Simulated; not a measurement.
# From contact to tunnelling in a linear B chain, part 2 of 4

How fast does the current decay across a gap in a linear B chain?

DFT RPBE, plane waves, PAW; relaxation of a chain's period (the session's first sound run).

So far. Step 2 (The relaxed wire): The cell's length comes to 1.556 Å with no moment.

## Step 3: Bands of the perfect wire

This step: DFT RPBE, plane waves, PAW; channels and complex bands of a perfect chain.

At the relaxed period the Bloch states of the perfect chain are found at each energy: those that move forward count the open channels, and those that decay describe how a disturbance dies away inside the wire itself. An energy step of 0.035 eV is under the 0.039 eV that the program asks for its thermal average at 300 K.

Contents of input.yaml:

```yaml
crystal:
  lattice:
    - [7.5, 0.0, 0.0]
    - [0.0, 7.5, 0.0]
    - [0.0, 0.0, 1.5563676152]
  atoms:
    - { symbol: B, position: [0.5, 0.5, 0.0] }
kpoints:
  mp_grid: { grid: [1, 1, 52] }
scf:
  occupations: { method: fermi_dirac, width: 0.05 }
hamiltonian:
  xc: rpbe
output:
  transmission:
    e_range: [-2, 2]
    de: 0.035
    kmesh: [1, 1]
    reduced_basis: true
    leads: [[0, 0]]
```

Command:

```
$ dft run input.yaml --threads 4 --pin off --max-ram 8192MiB --backend cpu --events-out ev --progress --plain --runs-dir out
```

Numbers of over 12 decimals in the logs are rounded to 6 here.

Log:

```text
[...]
Crystal: 1 atoms, lattice volume = 87.546 Å³
Basis set: ecut = 420 eV, 1733 PW (Γ)
Bands: 6, of which v1, the nominal top of the filled ones, is band 2 counted from 1 (1 counted from 0)
Symmetry: 16 space group operations
[...]
k-points: 27 of 52
[...]
SCF iter   1: F=—  HF=-155.497334 eV  |F-HF|=—  |Δ(HF+E_count)|=         —  Δρ=2.73e-3  dr2=3.60e-3  ethr=1.77e-3  ⟨swp⟩=5.7  Hψ=1429  notcnv=0
[...]
SCF iter   6: F=-155.497644 eV  HF=-155.497644 eV  |F-HF|=4.54e-11  |Δ(HF+E_count)|=   7.86e-9  Δρ=1.84e-7  dr2=2.91e-11  ethr=3.75e-11  ⟨swp⟩=3.6  Hψ=832  notcnv=0
SCF 1 converged in 6 iterations: F = -155.497644 eV  dr2 = 2.91e-11
[...]
transmission: 2 of 12 steps passed
transmission: 4 of 12 steps passed
[...]
transmission: 12 of 12 steps passed
SCF converged after 6 iterations
Free energy (F): -155.497644 eV
[...]
Internal energy: -155.494355 eV  (E = F + TS)
E sigma→0 (E₀):  -155.495999 eV
Entropy (-TS):   -0.003289 eV (-3.289 meV/atom)
Fermi energy:    -4.428571 eV
[...]
--- Band table (eV; the first three rows and the last of 27) ---
[...]
--- Transmission ---
  basis      : 497 plane waves across, 2 finite elements along
  points     : 1, standing for a mesh of 1 x 1
  filling    : by the input's occupations and mesh, since the crystals that have channels conduct as metals do. If one of these is a semiconductor, that mesh has misplaced its level
  energies   : 115 from -2.000000 to 1.990000 eV about the Fermi level, 0.035000 eV apart; the leads are filled to 0.000000 eV, and channels, transmission and decay are at -0.005000 eV
  crystal 0  : B1, at the sites [0, 0], period 1.5564 Å: whole cells are its period
    offset         : up to 0.0000 Å between an atom of the period and one for which it stands
    filled         : 5.4 meV over the level at which it is neutral
    channels       : 2.000000e0 a spin
    conductance    : 2.7549e14 S/m² at 300 K; may be off by some 0.0 % by where its bands' edges are placed, 0.0 % from the distance to neutral
```

It took 4.8 s on 4 threads of Intel Xeon Platinum 8259CL at 2.50GHz (Skylake/Cascade Lake), shared host; peak memory 0.41 GiB; 15 s of CPU time.

This step gave:

```yaml
channels_at_the_energy_nearest_the_fermi_level_one_spin: 2
conductance_of_the_lead_as_this_run_defines_it: 2.000 G₀
band_gap: 0 eV
```

The open channels of the lead, one spin by energy, zero at the Fermi level:

| energy (eV) | open channels of the lead, one spin |
| --- | --- |
| -0.985 | 0 |
| -0.810 | 2 |
| -0.600 | 2 |
| -0.390 | 2 |
| -0.215 | 2 |
| -0.005 | 2 |
| 0.205 | 2 |
| 0.415 | 2 |
| 0.590 | 2 |
| 0.800 | 2 |
| 1.010 | 2 |
| 1.185 | 2 |
| 1.395 | 2 |
| 1.605 | 2 |
| 1.815 | 2 |

The slowest values at each energy, most degenerate partners merged, listed up to 1.5 1/Å. The Im kz of the slowest decaying states by energy, zero at the Fermi level:

| energy (eV) | decay 1 (Å⁻¹) | decay 2 (Å⁻¹) | decay 3 (Å⁻¹) | decay 4 (Å⁻¹) |
| --- | --- | --- | --- | --- |
| -2.000 | 0.292 | 0.539 | 1.33 | 1.48 |
| -1.790 | 0.339 | 0.483 | 1.31 | 1.46 |
| -1.615 | 0.372 | 0.430 | 1.29 | 1.45 |
| -1.405 | 0.358 | 0.406 | 1.27 | 1.43 |
| -1.195 | 0.266 | 0.435 | 1.24 | 1.41 |
| -0.985 | 0.116 | 0.461 | 1.22 | 1.39 |
| -0.810 | 0.480 | 1.20 | 1.37 | 1.47 |
| -0.600 | 0.500 | 1.18 | 1.35 | 1.45 |
| -0.390 | 0.518 | 1.15 | 1.33 | 1.43 |
| -0.215 | 0.532 | 1.13 | 1.31 | 1.41 |
| -0.005 | 0.547 | 1.11 | 1.29 | 1.39 |
| 0.205 | 0.560 | 1.08 | 1.27 | 1.37 |
| 0.415 | 0.571 | 1.06 | 1.25 | 1.35 |
| 0.590 | 0.580 | 1.03 | 1.23 | 1.34 |
| 0.800 | 0.589 | 1.01 | 1.21 | 1.32 |
| 1.010 | 0.597 | 0.977 | 1.19 | 1.30 |
| 1.185 | 0.603 | 0.952 | 1.17 | 1.28 |
| 1.395 | 0.609 | 0.922 | 1.14 | 1.26 |
| 1.605 | 0.614 | 0.890 | 1.12 | 1.23 |
| 1.815 | 0.618 | 0.858 | 1.09 | 1.21 |

By hand: the program gives 2.7549 × 10^14 S/m² over the cell's cross-section of 56.25 Å² = 5.625 × 10^-19 m², so one cell conducts 1.550 × 10^-4 S. Divided by G0 = 2e²/h = 7.748 × 10^-5 S this is 2.00 G0, a resistance of 6.45 kΩ.

At the computed energy nearest the Fermi level there are 2 channels a spin, and the thermal average gives 2.00 G₀.

## Step 4: Transmission between the leads, stretch of the bond -0.2 Å

This step: DFT RPBE, plane waves, PAW; transmission of a junction in a chain.

System of this step: linear B chain. The cell holds 16 atoms: 16 B. Cell: a = 7.500 Å, b = 7.500 Å, c = 24.702 Å, α = 90.0°, β = 90.0°, γ = 90.0°. Vacuum lies along a and b. The structure's axis is c.

The cell is now read as a scatterer between two semi-infinite leads, named by two sites one period apart. The scattering states in its self-consistent potential are matched to the leads' states at each energy. One point across is taken, as for a wire in vacuum.

Contents of input.yaml:

```yaml
crystal:
  lattice:
    - [7.5, 0.0, 0.0]
    - [0.0, 7.5, 0.0]
    - [0.0, 0.0, 24.7018818435]
  atoms:
    - { symbol: B, position: [0.5, 0.5, 0.0] }
    - { symbol: B, position: [0.5, 0.5, 0.063006034] }
    - { symbol: B, position: [0.5, 0.5, 0.126012069] }
    - { symbol: B, position: [0.5, 0.5, 0.189018103] }
    - { symbol: B, position: [0.5, 0.5, 0.252024137] }
    - { symbol: B, position: [0.5, 0.5, 0.315030172] }
    - { symbol: B, position: [0.5, 0.5, 0.378036206] }
    - { symbol: B, position: [0.5, 0.5, 0.44104224] }
    - { symbol: B, position: [0.5, 0.5, 0.495951725] }
    - { symbol: B, position: [0.5, 0.5, 0.55895776] }
    - { symbol: B, position: [0.5, 0.5, 0.621963794] }
    - { symbol: B, position: [0.5, 0.5, 0.684969828] }
    - { symbol: B, position: [0.5, 0.5, 0.747975863] }
    - { symbol: B, position: [0.5, 0.5, 0.810981897] }
    - { symbol: B, position: [0.5, 0.5, 0.873987931] }
    - { symbol: B, position: [0.5, 0.5, 0.936993966] }
kpoints:
  mp_grid: { grid: [1, 1, 5] }
scf:
  occupations: { method: fermi_dirac, width: 0.05 }
hamiltonian:
  xc: rpbe
output:
  transmission:
    e_range: [-2, 2]
    de: 0.035
    kmesh: [1, 1]
    reduced_basis: true
    leads: [[15, 0]]
  dos: { projected: true, e_range: [-4, 3] }
  write_potential: true
  write_density: true
  volumetric_format: npy
```

Log:

```text
[...]
Crystal: 16 atoms, lattice volume = 1389.481 Å³
Basis set: ecut = 420 eV, 27115 PW (Γ)
Bands: 40, of which v1, the nominal top of the filled ones, is band 24 counted from 1 (23 counted from 0)
Symmetry: 16 space group operations
[...]
k-points: 3 of 5
[...]
SCF iter   1: F=—  HF=-2487.208734 eV  |F-HF|=—  |Δ(HF+E_count)|=         —  Δρ=3.43e-3  dr2=1.95e-1  ethr=1.77e-3  ⟨swp⟩=5.0  Hψ=518  notcnv=0  defer=8
[...]
SCF iter   7: F=-2487.203537 eV  HF=-2487.203537 eV  |F-HF|=3.23e-8  |Δ(HF+E_count)|=   2.55e-7  Δρ=1.04e-6  dr2=4.90e-8  ethr=2.08e-10  ⟨swp⟩=27.7  Hψ=875  notcnv=0
SCF 1 converged in 7 iterations: F = -2487.203537 eV  dr2 = 4.90e-8
[...]
transmission: 31 of 186 steps passed
transmission: 62 of 186 steps passed
[...]
transmission: 186 of 186 steps passed
WARN: The output density's exchange-correlation potential varies sharply where the density is thin. Do not read a vacuum level from v_tot or v_xc, or from such a field of the output density. On a cell that repeats whose density bears no net charge and no dipole along the vacuum's axis use v_es (v_loc + v_h of the components); under efield.dipole_correction with no amplitude use v_es + v_field, which holds any externa [...]
SCF converged after 7 iterations
Free energy (F): -2487.203537 eV
[...]
Internal energy: -2487.130918 eV  (E = F + TS)
E sigma→0 (E₀):  -2487.167227 eV
Entropy (-TS):   -0.072618 eV (-4.539 meV/atom)
Fermi energy:    -4.453882 eV
[...]
--- Band table (eV) ---
  k-point 0: bands = [... 20 lower, -5.1432, -5.1432, -4.4737, -4.4737, -4.4373, -4.4373, -3.3356, -3.3356, ... 12 higher]
  k-point 1: bands = [... 20 lower, -5.0584, -5.0584, -4.6343, -4.6343, -4.2583, -4.2583, -3.5547, -3.5547, ... 12 higher]
  k-point 2: bands = [... 20 lower, -4.9393, -4.9393, -4.7915, -4.7915, -4.0476, -4.0476, -3.8002, -3.8002, ... 12 higher]
--- Transmission ---
  basis      : 497 plane waves across, 31 finite elements along
  points     : 1, standing for a mesh of 1 x 1
[...]
crystal 0  : B1, at the sites [15, 0], period 1.5564 Å, over 24.90 Å; its Hamiltonian steps by up to 21.8 meV
[...]
filled         : 13.9 meV under the level at which it is neutral
    channels       : 2.000000e0 a spin
[...]
junction   : crystal 0 to crystal 0, -0.20 to 22.94 Å
    transmission   : 1.970676e0 a spin
    error estimate : 3.353834e-4 a spin from the reduction of the transverse basis, at the most 1.038325e-3 at -0.775000 eV
    conductance    : 2.7134e14 S/m² at 300 K (2.7133e14 on every other energy)
    error estimate : 0.0 % from the energy spacing and 0.0 % from band edges of the leads and from resonances (wavevectors taken as independent; lower de), 0.0 % from the reduction of the transverse basis, 0.1 % from the steps of its leads' Hamiltonians or their offsets (lay more layers), 0.0 % from the distance to neutral
    resistance     : 5.5555e-5 Ω µm² beyond half of each lead's own
```

The job ended after 19 s (4 threads; peak memory 1.6 GiB).

Numbers from this step:

```yaml
energy_at_zero_smearing: -2487.1672 eV
transmission_at_the_energy_nearest_the_fermi_level_one_spin: 1.971
step_of_the_lead_s_hamiltonian: 21.8 meV
conductance_of_the_junction: 1.970 G₀
```

Transmission, one spin against energy, zero at the Fermi level:

energy (eV), transmission, one spin and a bar:
```
    -2.00       0.00 
    -1.90       0.00 
    -1.79       0.00 
    -1.69       0.00 
    -1.58       0.00 
    -1.48       0.00 
    -1.37       0.00 
    -1.23       0.00 
    -1.12       0.00 
    -1.02       0.00 
    -0.92       0.24 ####
    -0.81       1.87 ############################
    -0.70       1.85 ############################
    -0.60       1.86 ############################
    -0.49       1.89 #############################
    -0.39       1.93 #############################
    -0.28       1.96 ##############################
    -0.18       1.97 ##############################
    -0.07       1.97 ##############################
    -0.01       1.97 ##############################
     0.07       1.97 ##############################
     0.17       1.96 ##############################
     0.28       1.94 ##############################
     0.38       1.93 #############################
     0.48       1.91 #############################
     0.59       1.90 #############################
     0.69       1.89 #############################
     0.80       1.88 #############################
     0.91       1.88 #############################
     1.01       1.88 #############################
     1.11       1.88 #############################
     1.22       1.88 #############################
     1.36       1.88 #############################
     1.47       1.88 #############################
     1.57       1.88 #############################
     1.68       1.87 #############################
     1.78       1.87 ############################
     1.89       1.87 ############################
     1.99       1.87 ############################
```

Open channels of the lead, one spin against energy, zero at the Fermi level:

(Unchanged from step 3.)

Projected DOS an atom over height of the atomic layer and energy from the Fermi level. Layers: B B B B B B B B B B B B B B B B (hydrogen named only where alone); broadened by a Gaussian of 0.15 eV, since few k-points sample the long cell.

Ten even steps from '0' (0.00 states/eV) to '9' (1.47 states/eV), each cell a mean:
```
3132131131231322
1221222222122122
1332322223233133
2322322223223222
3323322223323322
4323432234323433
3344433334443344
4455434434554444
7776656656677766
8777789987777888
2222233332222222
0000000000000000
0000000000000000
0000000000000000
0000000000000000
1111122221111111
3333333333333333
2222222222222222
2222221122222222
1111121121111111
1111111111111111
1111111111111111
```
Columns: height of the atomic layer (Å) from 1.56 to 24.7 (not evenly spaced); rows upwards: energy from the Fermi level (eV) from -3.98 to 1.47.

By hand: the program gives 2.7134 × 10^14 S/m² over the cell's cross-section of 56.25 Å² = 5.625 × 10^-19 m², so one cell conducts 1.526 × 10^-4 S. Divided by G0 = 2e²/h = 7.748 × 10^-5 S this is 1.97 G0, a resistance of 6.55 kΩ.

The conductance is 1.97 G₀, with 2 channels a spin open in the lead. The lead's Hamiltonian steps by 21.8 meV, which the program lets pass, though it counts in the error estimate.

## Step 5: The open system, stretch of the bond 0.3 Å

The bond is now opened by 0.3 Å, the other bonds kept.

The cell differs from the one that the last finished run ended in (c 24.702 → 25.202 Å).

input.yaml, the sections that differ from step 4:

```yaml
crystal:
  lattice:
    - [7.5, 0.0, 0.0]
    - [0.0, 7.5, 0.0]
    - [0.0, 0.0, 25.2018818435]
  atoms:
    - { symbol: B, position: [0.5, 0.5, 0.0] }
    - { symbol: B, position: [0.5, 0.5, 0.061756008] }
    - { symbol: B, position: [0.5, 0.5, 0.123512016] }
    - { symbol: B, position: [0.5, 0.5, 0.185268024] }
    - { symbol: B, position: [0.5, 0.5, 0.247024032] }
    - { symbol: B, position: [0.5, 0.5, 0.30878004] }
    - { symbol: B, position: [0.5, 0.5, 0.370536048] }
    - { symbol: B, position: [0.5, 0.5, 0.432292056] }
    - { symbol: B, position: [0.5, 0.5, 0.505951936] }
    - { symbol: B, position: [0.5, 0.5, 0.567707944] }
    - { symbol: B, position: [0.5, 0.5, 0.629463952] }
    - { symbol: B, position: [0.5, 0.5, 0.69121996] }
    - { symbol: B, position: [0.5, 0.5, 0.752975968] }
    - { symbol: B, position: [0.5, 0.5, 0.814731976] }
    - { symbol: B, position: [0.5, 0.5, 0.876487984] }
    - { symbol: B, position: [0.5, 0.5, 0.938243992] }
# kpoints, scf, hamiltonian, output: as in step 4
```

Log:

```text
[...]
Crystal: 16 atoms, lattice volume = 1417.606 Å³
Basis set: ecut = 420 eV, 27765 PW (Γ)
Bands: 40, of which v1, the nominal top of the filled ones, is band 24 counted from 1 (23 counted from 0)
Symmetry: 16 space group operations
[...]
k-points: 3 of 5
[...]
SCF iter   1: F=—  HF=-2487.180417 eV  |F-HF|=—  |Δ(HF+E_count)|=         —  Δρ=3.16e-3  dr2=2.70e-1  ethr=1.77e-3  ⟨swp⟩=5.0  Hψ=515  notcnv=0  defer=8
[...]
SCF iter   7: F=-2487.164939 eV  HF=-2487.164939 eV  |F-HF|=3.86e-8  |Δ(HF+E_count)|=   1.78e-7  Δρ=1.13e-6  dr2=5.62e-8  ethr=2.08e-10  ⟨swp⟩=31.0  Hψ=877  notcnv=0
SCF 1 converged in 7 iterations: F = -2487.164939 eV  dr2 = 5.62e-8
[...]
transmission: 32 of 192 steps passed
transmission: 64 of 192 steps passed
[...]
transmission: 192 of 192 steps passed
[...]
SCF converged after 7 iterations
Free energy (F): -2487.164939 eV
[...]
Internal energy: -2487.091131 eV  (E = F + TS)
E sigma→0 (E₀):  -2487.128035 eV
Entropy (-TS):   -0.073808 eV (-4.613 meV/atom)
Fermi energy:    -4.419060 eV
[...]
--- Band table (eV) ---
  k-point 0: bands = [... 20 lower, -5.0674, -5.0674, -4.4492, -4.4492, -4.3926, -4.3926, -3.3782, -3.3782, ... 12 higher]
  k-point 1: bands = [... 20 lower, -4.9959, -4.9959, -4.5915, -4.5915, -4.2333, -4.2333, -3.5627, -3.5627, ... 12 higher]
  k-point 2: bands = [... 20 lower, -4.8873, -4.8873, -4.7369, -4.7369, -4.0396, -4.0396, -3.7868, -3.7868, ... 12 higher]
--- Transmission ---
  basis      : 497 plane waves across, 32 finite elements along
  points     : 1, standing for a mesh of 1 x 1
[...]
filled         : 24.6 meV over the level at which it is neutral
    channels       : 2.000000e0 a spin
[...]
junction   : crystal 0 to crystal 0, -0.20 to 23.44 Å
    transmission   : 1.921829e0 a spin
[...]
conductance    : 2.6443e14 S/m² at 300 K (2.6441e14 on every other energy)
[...]
resistance     : 1.5186e-4 Ω µm² beyond half of each lead's own
```

The job ended after 20 s (4 threads; peak memory 1.6 GiB).

This step gave:

- energy at zero smearing: -2487.1280 eV
- transmission at the energy nearest the Fermi level, one spin: 1.922
- step of the lead's Hamiltonian: 32.1 meV
- conductance of the junction: 1.920 G₀

The transmission, one spin by energy, zero at the Fermi level:

| energy (eV) | transmission, one spin |
| --- | --- |
| -2.00 | 0 |
| -1.90 | 0 |
| -1.79 | 0 |
| -1.69 | 0 |
| -1.58 | 0 |
| -1.48 | 0 |
| -1.37 | 0 |
| -1.23 | 0 |
| -1.12 | 0 |
| -1.02 | 0 |
| -0.92 | 0.367 |
| -0.81 | 1.59 |
| -0.70 | 1.66 |
| -0.60 | 1.65 |
| -0.49 | 1.71 |
| -0.39 | 1.81 |
| -0.28 | 1.88 |
| -0.18 | 1.92 |
| -0.07 | 1.93 |
| -0.01 | 1.92 |
| 0.07 | 1.91 |
| 0.17 | 1.88 |
| 0.28 | 1.85 |
| 0.38 | 1.81 |
| 0.48 | 1.78 |
| 0.59 | 1.75 |
| 0.69 | 1.74 |
| 0.80 | 1.73 |
| 0.91 | 1.72 |
| 1.01 | 1.72 |
| 1.11 | 1.72 |
| 1.22 | 1.71 |
| 1.36 | 1.71 |
| 1.47 | 1.71 |
| 1.57 | 1.71 |
| 1.68 | 1.71 |
| 1.78 | 1.71 |
| 1.89 | 1.71 |
| 1.99 | 1.71 |

Projected DOS an atom over height of the atomic layer and energy from the Fermi level. Layers: B B B B B B B B B B B B B B B B (hydrogen named only where alone); broadened by a Gaussian of 0.15 eV, since few k-points sample the long cell.

Values in states/eV, 22 rows by 16 columns, each cell a mean:
```
0.45 0.21 0.59 0.23 0.41 0.47 0.22 0.51 0.51 0.22 0.47 0.41 0.23 0.59 0.21 0.45
0.29 0.33 0.32 0.25 0.37 0.28 0.27 0.38 0.38 0.27 0.28 0.37 0.25 0.32 0.33 0.29
0.32 0.65 0.28 0.37 0.59 0.26 0.45 0.51 0.51 0.45 0.26 0.59 0.37 0.28 0.65 0.32
0.34 0.54 0.33 0.35 0.53 0.31 0.37 0.51 0.51 0.37 0.31 0.53 0.35 0.33 0.54 0.34
0.52 0.33 0.41 0.58 0.42 0.31 0.56 0.53 0.53 0.56 0.31 0.42 0.58 0.41 0.33 0.52
0.60 0.40 0.50 0.67 0.49 0.37 0.64 0.66 0.66 0.64 0.37 0.49 0.67 0.50 0.40 0.60
0.48 0.63 0.71 0.58 0.42 0.52 0.77 0.71 0.71 0.77 0.52 0.42 0.58 0.71 0.63 0.48
0.74 0.74 0.69 0.60 0.59 0.74 0.94 0.85 0.85 0.94 0.74 0.59 0.60 0.69 0.74 0.74
1.11 0.99 0.92 1.00 1.17 1.24 1.25 1.03 1.03 1.25 1.24 1.17 1.00 0.92 0.99 1.11
1.15 1.16 1.22 1.32 1.31 1.16 1.01 0.79 0.79 1.01 1.16 1.31 1.32 1.22 1.16 1.15
0.36 0.35 0.35 0.35 0.32 0.26 0.22 0.17 0.17 0.22 0.26 0.32 0.35 0.35 0.35 0.36
0.01 0.01 0.01 0.01 0.01 0.01 0.01 0.01 0.01 0.01 0.01 0.01 0.01 0.01 0.01 0.01
0.00 0.00 0.00 0.00 0.00 0.00 0.00 0.00 0.00 0.00 0.00 0.00 0.00 0.00 0.00 0.00
0.00 0.00 0.00 0.00 0.00 0.00 0.00 0.00 0.00 0.00 0.00 0.00 0.00 0.00 0.00 0.00
0.01 0.01 0.01 0.01 0.01 0.01 0.01 0.02 0.02 0.01 0.01 0.01 0.01 0.01 0.01 0.01
0.18 0.18 0.19 0.19 0.20 0.22 0.22 0.31 0.31 0.22 0.22 0.20 0.19 0.19 0.18 0.18
0.53 0.52 0.49 0.46 0.44 0.49 0.48 0.68 0.68 0.48 0.49 0.44 0.46 0.49 0.52 0.53
0.43 0.45 0.46 0.43 0.38 0.36 0.32 0.46 0.46 0.32 0.36 0.38 0.43 0.46 0.45 0.43
0.25 0.30 0.37 0.37 0.33 0.28 0.22 0.32 0.32 0.22 0.28 0.33 0.37 0.37 0.30 0.25
0.29 0.24 0.23 0.27 0.32 0.29 0.21 0.27 0.27 0.21 0.29 0.32 0.27 0.23 0.24 0.29
0.29 0.23 0.20 0.25 0.31 0.27 0.19 0.27 0.27 0.19 0.27 0.31 0.25 0.20 0.23 0.29
0.20 0.28 0.25 0.18 0.23 0.30 0.22 0.21 0.21 0.22 0.30 0.23 0.18 0.25 0.28 0.20
```
Columns: height of the atomic layer (Å) from 0 to 23.6 (not evenly spaced); rows upwards: energy from the Fermi level (eV) from -3.98 to 1.47.

The conductance is 1.92 G₀, with 2 channels a spin open in the lead. The conductance is 0.97 times that of the last run that gave one. The lead's Hamiltonian steps by 32.1 meV, which the program calls too much for a lead.

(Continued in part 3 of 4.)

[Logs are printed without paths, hosts, clocks, repeated set-up lines and the standing remarks that a program may print on its own settings, such as how far it seeks lower states.]

[Hosts, paths, dates, database ids (printed as entryN), source tags and the programs' standing remarks are cut or masked in the printed files.]
